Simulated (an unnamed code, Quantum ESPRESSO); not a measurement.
**Ag3SF (invented, antiperovskite type): band edges in two programs**

Aim: do two plane-wave programs agree on the gap, masses and deformation potentials of Ag3SF (invented, antiperovskite type)?

Main program and level: Quantum ESPRESSO 7.5 and the unnamed code; DFT PBEsol, scalar-relativistic, plane waves, GBRV ultrasoft pseudopotentials, in the first sound run; inputs show where later runs differ.

### 1. The structure

The structure is cubic, space group Pm-3m (No. 221). The conventional cell has a = 4.643 Å, b = 4.643 Å, c = 4.643 Å, α = 90.00°, β = 90.00°, γ = 90.00°. Nearest to F lie 12 Ag at 3.28 Å. Nearest to S lie 6 Ag at 2.32 Å. Ag has 2 S at 2.32 Å nearest. Farther neighbours and most contacts between anions are not listed.

### 2. Ground state, Quantum ESPRESSO

The self-consistent density of the unstrained cell, on which its band runs build.

scf.in reads:

```
&control
   calculation = 'scf'
   prefix = 'x'
   outdir = './tmp'
   pseudo_dir = './pseudo'
   tprnfor = .true.
   tstress = .true.
/
&system
   ibrav = 0
   nat = 5
   ntyp = 3
   ecutwfc = 45.0
   ecutrho = 270.0
   occupations = 'smearing'
   smearing = 'mv'
   degauss = 0.02
/
&electrons
   conv_thr = 1.0d-12
   mixing_beta = 0.7
   electron_maxstep = 100
/
ATOMIC_SPECIES
 F      18.9984  F.upf
 S      32.0600  S.upf
 Ag    107.8682  Ag.upf
CELL_PARAMETERS angstrom
     4.643419268    0.000000000    0.000000000
     0.000000000    4.643419268    0.000000000
     0.000000000    0.000000000    4.643419268
ATOMIC_POSITIONS crystal
 F      0.000000000   0.000000000   0.000000000
 S      0.500000000   0.500000000   0.500000000
 Ag     0.500000000   0.500000000   0.000000000
 Ag     0.500000000   0.000000000   0.500000000
 Ag     0.000000000   0.500000000   0.500000000
K_POINTS automatic
 6 6 6 0 0 0
```

Launch:

```sh
> OMP_NUM_THREADS=1 mpirun -n 4 pw.x -nk 4 -in scf.in > scf.out
```

Log:

```text
Program PWSCF v.7.5

     This program is part of the open-source Quantum ESPRESSO suite
     for quantum simulation of materials; please cite
         "P. Giannozzi et al., J. Phys.:Condens. Matter 21 395502 (2009);
         "P. Giannozzi et al., J. Phys.:Condens. Matter 29 465901 (2017);
         "P. Giannozzi et al., J. Chem. Phys. 152 154105 (2020);
     in publications or presentations arising from this work. More details at

     Message from routine setup:
     using ibrav=0 with symmetry is DISCOURAGED, use correct ibrav instead

     G-vector sticks info
     --------------------
     sticks:   dense  smooth     PW     G-vecs:    dense   smooth      PW
     Sum        1649    1101    333                50685    27609    4457

     Using Slab Decomposition

     bravais-lattice index     =            0
     lattice parameter (alat)  =       8.7748  a.u.
     unit-cell volume          =     675.6321 (a.u.)^3
     number of atoms/cell      =            5
     number of atomic types    =            3
     number of electrons       =        70.00
     number of Kohn-Sham states=           42
     kinetic-energy cutoff     =      45.0000  Ry
     charge density cutoff     =     270.0000  Ry
     scf convergence threshold =      1.0E-12
     mixing beta               =       0.7000
     number of iterations used =            8  plain     mixing
     Exchange-correlation= SLA  PW   PSX  PSC
                           (   1   4  10   8   0   0   0)

     celldm(1)=   8.774791  celldm(2)=   0.000000  celldm(3)=   0.000000
     celldm(4)=   0.000000  celldm(5)=   0.000000  celldm(6)=   0.000000

     crystal axes: (cart. coord. in units of alat)
               a(1) = (   1.000000   0.000000   0.000000 )
               a(2) = (   0.000000   1.000000   0.000000 )
               a(3) = (   0.000000   0.000000   1.000000 )

     reciprocal axes: (cart. coord. in units 2 pi/alat)
               b(1) = (  1.000000  0.000000  0.000000 )
               b(2) = (  0.000000  1.000000  0.000000 )
               b(3) = (  0.000000  0.000000  1.000000 )

     PseudoPot. # 1 for F  read from file:
     ./pseudo/F.upf
     Pseudo is Ultrasoft, Zval =  7.0
     Using radial grid of  799 points,  4 beta functions with:
                l(1) =   0
                l(2) =   0
                l(3) =   1
                l(4) =   1
     Q(r) pseudized with  8 coefficients,  rinner =    0.950   0.950   0.950

     PseudoPot. # 2 for S  read from file:
     ./pseudo/S.upf
     Pseudo is Ultrasoft + core correction, Zval =  6.0
     Using radial grid of  907 points,  6 beta functions with:
                l(1) =   0
                l(2) =   0
                l(3) =   1
                l(4) =   1
                l(5) =   2
                l(6) =   2
     Q(r) pseudized with  8 coefficients,  rinner =    1.300   1.300   1.300
                                                       1.300   1.300

     PseudoPot. # 3 for Ag read from file:
     ./pseudo/Ag.upf
     Pseudo is Ultrasoft + core correction, Zval = 19.0
     Using radial grid of  887 points,  6 beta functions with:
                l(1) =   0
                l(2) =   0
                l(3) =   1
                l(4) =   1
                l(5) =   2
                l(6) =   2
     Q(r) pseudized with  6 coefficients,  rinner =    1.300   1.300   1.300
                                                       1.300   1.300

     atomic species   valence    mass     pseudopotential
     F                 7.00    18.99840     F ( 1.00)
     S                 6.00    32.06000     S ( 1.00)
     Ag               19.00   107.86820     Ag( 1.00)

     48 Sym. Ops., with inversion, found

   Cartesian axes

     site n.     atom                  positions (alat units)
         1        F      tau(   1) = (   0.0000000   0.0000000   0.0000000  )
         2        S      tau(   2) = (   0.5000000   0.5000000   0.5000000  )
         3        Ag     tau(   3) = (   0.5000000   0.5000000   0.0000000  )
         4        Ag     tau(   4) = (   0.5000000   0.0000000   0.5000000  )
         5        Ag     tau(   5) = (   0.0000000   0.5000000   0.5000000  )

     number of k points=    20  Marzari-Vanderbilt smearing, width (Ry)=  0.0200
                       cart. coord. in units 2pi/alat
        k(    1) = (   0.0000000   0.0000000   0.0000000), wk =   0.0092593
        k(    2) = (   0.0000000   0.0000000   0.1666667), wk =   0.0555556
        k(    3) = (   0.0000000   0.0000000   0.3333333), wk =   0.0555556
        k(    4) = (   0.0000000   0.0000000  -0.5000000), wk =   0.0277778
        k(    5) = (   0.0000000   0.1666667   0.1666667), wk =   0.1111111
        k(    6) = (   0.0000000   0.1666667   0.3333333), wk =   0.2222222
        k(    7) = (   0.0000000   0.1666667  -0.5000000), wk =   0.1111111
        k(    8) = (   0.0000000   0.3333333   0.3333333), wk =   0.1111111
        k(    9) = (   0.0000000   0.3333333  -0.5000000), wk =   0.1111111
        k(   10) = (   0.0000000  -0.5000000  -0.5000000), wk =   0.0277778
        k(   11) = (   0.1666667   0.1666667   0.1666667), wk =   0.0740741
        k(   12) = (   0.1666667   0.1666667   0.3333333), wk =   0.2222222
        k(   13) = (   0.1666667   0.1666667  -0.5000000), wk =   0.1111111
        k(   14) = (   0.1666667   0.3333333   0.3333333), wk =   0.2222222
        k(   15) = (   0.1666667   0.3333333  -0.5000000), wk =   0.2222222
        k(   16) = (   0.1666667  -0.5000000  -0.5000000), wk =   0.0555556
        k(   17) = (   0.3333333   0.3333333   0.3333333), wk =   0.0740741
        k(   18) = (   0.3333333   0.3333333  -0.5000000), wk =   0.1111111
        k(   19) = (   0.3333333  -0.5000000  -0.5000000), wk =   0.0555556
        k(   20) = (  -0.5000000  -0.5000000  -0.5000000), wk =   0.0092593

     Dense  grid:    50685 G-vectors     FFT dimensions: (  45,  45,  45)

     Smooth grid:    27609 G-vectors     FFT dimensions: (  40,  40,  40)

     Initial potential from superposition of free atoms

     starting charge      68.4998, renormalised to      70.0000
     Starting wfcs are   47 randomized atomic wfcs

     per-process dynamical memory:    50.4 Mb

     Self-consistent Calculation

     iteration #  1     ecut=    45.00 Ry     beta= 0.70
     Davidson diagonalization with overlap
     ethr =  1.00E-02,  avg # of iterations =  3.0

     total energy              =    -956.53100895 Ry
     estimated scf accuracy    <       4.40868503 Ry

     iteration #  2     ecut=    45.00 Ry     beta= 0.70
     Davidson diagonalization with overlap
     ethr =  6.30E-03,  avg # of iterations =  2.0

[...]
iteration #  8     ecut=    45.00 Ry     beta= 0.70
     Davidson diagonalization with overlap
     ethr =  2.99E-06,  avg # of iterations =  6.3

     total energy              =    -959.08729740 Ry
     estimated scf accuracy    <       0.00050921 Ry

     iteration #  9     ecut=    45.00 Ry     beta= 0.70
     Davidson diagonalization with overlap
     ethr =  7.27E-07,  avg # of iterations =  1.1

     total energy              =    -959.08724674 Ry
     estimated scf accuracy    <       0.00021751 Ry

     iteration # 10     ecut=    45.00 Ry     beta= 0.70
     Davidson diagonalization with overlap
     ethr =  3.11E-07,  avg # of iterations =  2.0

     total energy              =    -959.08727600 Ry
     estimated scf accuracy    <       0.00000325 Ry

     iteration # 11     ecut=    45.00 Ry     beta= 0.70
     Davidson diagonalization with overlap
     ethr =  4.65E-09,  avg # of iterations =  3.0

     total energy              =    -959.08727134 Ry
     estimated scf accuracy    <       0.00001808 Ry

     iteration # 12     ecut=    45.00 Ry     beta= 0.70
     Davidson diagonalization with overlap
     ethr =  4.65E-09,  avg # of iterations =  2.2

     total energy              =    -959.08727436 Ry
     estimated scf accuracy    <          6.8E-09 Ry

     iteration # 13     ecut=    45.00 Ry     beta= 0.70
     Davidson diagonalization with overlap
     ethr =  9.74E-12,  avg # of iterations =  5.0

     total energy              =    -959.08727437 Ry
     estimated scf accuracy    <          4.1E-09 Ry

     iteration # 14     ecut=    45.00 Ry     beta= 0.70
     Davidson diagonalization with overlap
     ethr =  5.82E-12,  avg # of iterations =  2.0

     total energy              =    -959.08727437 Ry
     estimated scf accuracy    <       0.00000001 Ry

     iteration # 15     ecut=    45.00 Ry     beta= 0.70
     Davidson diagonalization with overlap
     ethr =  5.82E-12,  avg # of iterations =  2.0

     total energy              =    -959.08727437 Ry
     estimated scf accuracy    <          1.5E-10 Ry

     iteration # 16     ecut=    45.00 Ry     beta= 0.70
     Davidson diagonalization with overlap
     ethr =  2.14E-13,  avg # of iterations =  2.5

     total energy              =    -959.08727437 Ry
     estimated scf accuracy    <          7.6E-12 Ry

     iteration # 17     ecut=    45.00 Ry     beta= 0.70
     Davidson diagonalization with overlap
     ethr =  1.00E-13,  avg # of iterations =  1.1

     End of self-consistent calculation

          k = 0.0000 0.0000 0.0000 (  3407 PWs)   bands (ev):

   -82.5468 -82.5443 -82.5443 -46.2637 -46.2637 -46.2637 -45.9789 -45.9789
   -45.9789 -45.9766 -45.9766 -45.9766 -10.9273  -6.2963   3.8470   3.8470
     3.8470   4.3383   4.3383   4.3383   4.5146   4.5146   4.7661   4.7661
     5.0517   5.4166   5.4166   5.4166   5.6761   5.6761   5.6761   5.8580
     7.3088   7.3088   7.3088   9.7714  11.8813  11.8813  15.9186  15.9186
    15.9186  18.1026

          k = 0.0000 0.0000 0.1667 (  3451 PWs)   bands (ev):

   -82.5466 -82.5444 -82.5443 -46.2639 -46.2637 -46.2637 -45.9793 -45.9789
   -45.9789 -45.9769 -45.9769 -45.9768 -10.9261  -6.2156   3.0408   3.6391
     3.6391   3.8609   4.4250   4.4250   4.5181   4.7607   4.8360   5.0478
     5.3998   5.4034   5.4034   5.5141   5.6761   5.8047   5.8786   5.8786
     7.3135   7.3483   7.3483  10.1648  11.9456  12.0555  15.8040  15.8040
    15.9458  17.1568

          k = 0.0000 0.0000 0.3333 (  3451 PWs)   bands (ev):

   -82.5463 -82.5448 -82.5443 -46.2638 -46.2637 -46.2637 -45.9795 -45.9786
   -45.9786 -45.9775 -45.9775 -45.9768 -10.9237  -6.0425   1.9043   3.3705
     3.3705   3.8897   4.4822   4.4822   4.5244   4.7080   5.0120   5.1914
     5.3653   5.3662   5.3662   5.6630   5.6763   5.9637   6.2838   6.2838
     7.3162   7.4207   7.4207  10.5209  12.1041  12.9041  15.3988  15.3988
    15.9564  16.4252

          k = 0.0000 0.0000-0.5000 (  3450 PWs)   bands (ev):

   -82.5460 -82.5451 -82.5443 -46.2638 -46.2636 -46.2636 -45.9794 -45.9782
[...]
15.4681  16.5313

          k = 0.0000 0.1667 0.1667 (  3465 PWs)   bands (ev):

[...]
16.2570  16.5480

          k = 0.0000 0.1667 0.3333 (  3447 PWs)   bands (ev):

[...]
16.0155  16.1472

          k = 0.0000 0.1667-0.5000 (  3438 PWs)   bands (ev):

[...]
16.0325  16.4329

          k = 0.0000 0.3333 0.3333 (  3437 PWs)   bands (ev):

[...]
15.3908  16.1371

          k = 0.0000 0.3333-0.5000 (  3442 PWs)   bands (ev):

[...]
15.2459  16.5626

          k = 0.0000-0.5000-0.5000 (  3468 PWs)   bands (ev):

[...]
14.9010  17.3552

          k = 0.1667 0.1667 0.1667 (  3440 PWs)   bands (ev):

[...]
15.1004  17.2776

          k = 0.1667 0.1667 0.3333 (  3438 PWs)   bands (ev):

[...]
14.9331  17.4506

          k = 0.1667 0.1667-0.5000 (  3458 PWs)   bands (ev):

[...]
15.3115  17.6789

          k = 0.1667 0.3333 0.3333 (  3445 PWs)   bands (ev):

[...]
14.3333  17.6941

          k = 0.1667 0.3333-0.5000 (  3448 PWs)   bands (ev):

[...]
15.4438  17.5012

          k = 0.1667-0.5000-0.5000 (  3432 PWs)   bands (ev):

[...]
15.5109  17.5327

          k = 0.3333 0.3333 0.3333 (  3452 PWs)   bands (ev):

[...]
13.9154  19.0298

          k = 0.3333 0.3333-0.5000 (  3424 PWs)   bands (ev):

[...]
15.7210  17.3304

          k = 0.3333-0.5000-0.5000 (  3452 PWs)   bands (ev):

[...]
1.3818   4.7309   4.7309   4.7593   4.7593   4.8125   4.8262   4.8459
     5.4946   5.5792   5.5905   5.5905   5.6540   6.7896   6.7896   7.0638
     7.9752   8.1169   8.1169  11.2584  12.0326  12.0326  13.6914  15.8357
    15.8357  17.2228

          k =-0.5000-0.5000-0.5000 (  3448 PWs)   bands (ev):

   -82.5451 -82.5451 -82.5451 -46.2879 -46.2518 -46.2518 -45.9876 -45.9876
   -45.9876 -45.9689 -45.9689 -45.9689 -10.9180  -5.1388   0.9886   0.9886
     0.9886   4.7557   4.7557   4.7557   4.7749   4.7749   4.7749   4.8283
     5.5760   5.5760   5.7221   5.7221   5.7221   6.9000   6.9000   6.9000
     8.1135   8.1135   8.1135  11.4747  11.4747  11.4747  15.9645  15.9645
    15.9645  16.9818

     the Fermi energy is     9.2201 ev

!    total energy              =    -959.08727437 Ry
     estimated scf accuracy    <          8.3E-13 Ry
     smearing contrib. (-TS)   =       0.00000007 Ry
     internal energy E=F+TS    =    -959.08727444 Ry

     The total energy is F=E-TS. E is the sum of the following terms:
     one-electron contribution =    -575.66693248 Ry
     hartree contribution      =     309.82419929 Ry
     xc contribution           =    -103.65354455 Ry
     ewald contribution        =    -589.59099670 Ry

     convergence has been achieved in  17 iterations

     Forces acting on atoms (cartesian axes, Ry/au):

     atom    1 type  1   force =     0.00000000    0.00000000    0.00000000
     atom    2 type  2   force =     0.00000000    0.00000000    0.00000000
     atom    3 type  3   force =     0.00000000    0.00000000    0.00000000
     atom    4 type  3   force =     0.00000000    0.00000000    0.00000000
     atom    5 type  3   force =     0.00000000    0.00000000    0.00000000

     Total force =     0.000000     Total SCF correction =     0.000000

     Computing stress (Cartesian axis) and pressure

          total   stress  (Ry/bohr**3)                   (kbar)     P=       -0.02
  -0.00000011   0.00000000   0.00000000           -0.02        0.00        0.00
   0.00000000  -0.00000011   0.00000000            0.00       -0.02        0.00
   0.00000000   0.00000000  -0.00000011            0.00        0.00       -0.02

     Writing all to output data dir ./tmp/x.save/ :
     XML data file, charge density, pseudopotentials, collected wavefunctions

   JOB DONE.
```

Elapsed: 26 s, on 4 MPI ranks of Arm Neoverse V1, shared host; peak memory 0.13 GiB; 1.8 min of CPU time.

This step gave:

* free energy: -13049.0471 eV
* energy per atom: -2609.8094 eV
* volume per atom: 20.02 Å³
* pressure: -0.002 GPa
* gap on the ground-state mesh: 1.626 eV

At this level the gap is 1.63 eV on the k-mesh of the self-consistent run, which can miss the band edges.

(Continued in part 2 of 5.)

[Launcher and loader lines and one remark on files are left out of these logs.]

[Logs are printed without paths, hosts, clocks, repeated set-up lines and the standing remarks that a program may print on its own settings, such as how far it seeks lower states.]

[Hosts, paths, dates, database ids (printed as entryN), source tags and the programs' standing remarks are cut or masked in the printed files.]
